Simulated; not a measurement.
A series of runs on BAs (honeycomb monolayer).

The cell holds 2 atoms: 1 B and 1 As. Cell: a = 3.384 Å, b = 3.384 Å, c = 23.200 Å, α = 90.0°, β = 90.0°, γ = 120.0°. Vacuum lies along c.

```
B As
1.0
     3.38449    0.00000    0.00000
    -1.69225    2.93106    0.00000
     0.00000    0.00000   23.20000
B As
1 1
Direct
  0.33333 0.66667 0.49989
  0.66667 0.33333 0.50011
```

The structure was relaxed with PBE. The runs that relaxed it are not among those shown. PAW set soft_2, made with PBE.

G0W0 on PBE, 9×9×1 mesh, default PAW files, bands and screening cutoff raised together. Program: an electronic-structure code.

```csv
run,1000 / bands,G0W0 gap (eV)
"1116 bands, 165 eV",0.8961,1.332
"289 bands, 66 eV",3.46,1.307
"108 bands, 33 eV",9.259,1.289
```

Fit the values against 1000 / bands by a straight line and predict the withheld run, 611 bands, 110 eV (1000 / bands = 1.637). How good is the prediction?

Least squares: the means are x = 4.539 and y = 1.309 eV; Σ(x − x̄)(y − ȳ) = -0.1761 and Σ(x − x̄)² = 36.72, so the slope is -0.004796.

G0W0: 1.331 −0.00480 x eV, with an r.m.s. residual of 0.005 eV. It predicts 1.323 eV; the run gave 1.327 eV, a miss of +0.004 eV, 9 % of the range of the series.

The intercept estimates the gap at the basis limit on this mesh; the two highest rungs alone give 1.337 eV.

Limits: not at the basis limit; coarse mesh for a sheet; no spin-orbit coupling.

[Paths, hosts, dates, memory and timing lines, banners, echoed tables and standing remarks are left out of the program output.]

Measured cost of this study's runs, whether or not they are used above (G0W0, PBE, BAs, 2 atoms, k-mesh 9×9×1, cutoff 420 eV, contour deformation), all on 1 × NVIDIA H100 80GB HBM3 (shared by up to 6 runs) with 3 threads of AMD EPYC 7R13 (Zen 3), shared host:

| empty bands | screening cutoff | wall time |
| --- | --- | --- |
| 602 | 110 eV | 55 s |
| 280 | 66 eV | 49 s |
| 99 | 33 eV | 20 s |
| 1107 | 165 eV | 2.6 min |

[Logs are printed without paths, hosts, clocks, repeated set-up lines and the standing remarks that a program may print on its own settings, such as how far it seeks lower states.]

[Runs of the session that timed out or met a known fault of the program may be left out.]

[Cells called generated may have been cut or substituted from an entry of the Crystallography Open Database or the Materials Project.]

[Hosts, paths, dates, database ids (printed as entryN), source tags and the programs' standing remarks are cut or masked in the printed files.]
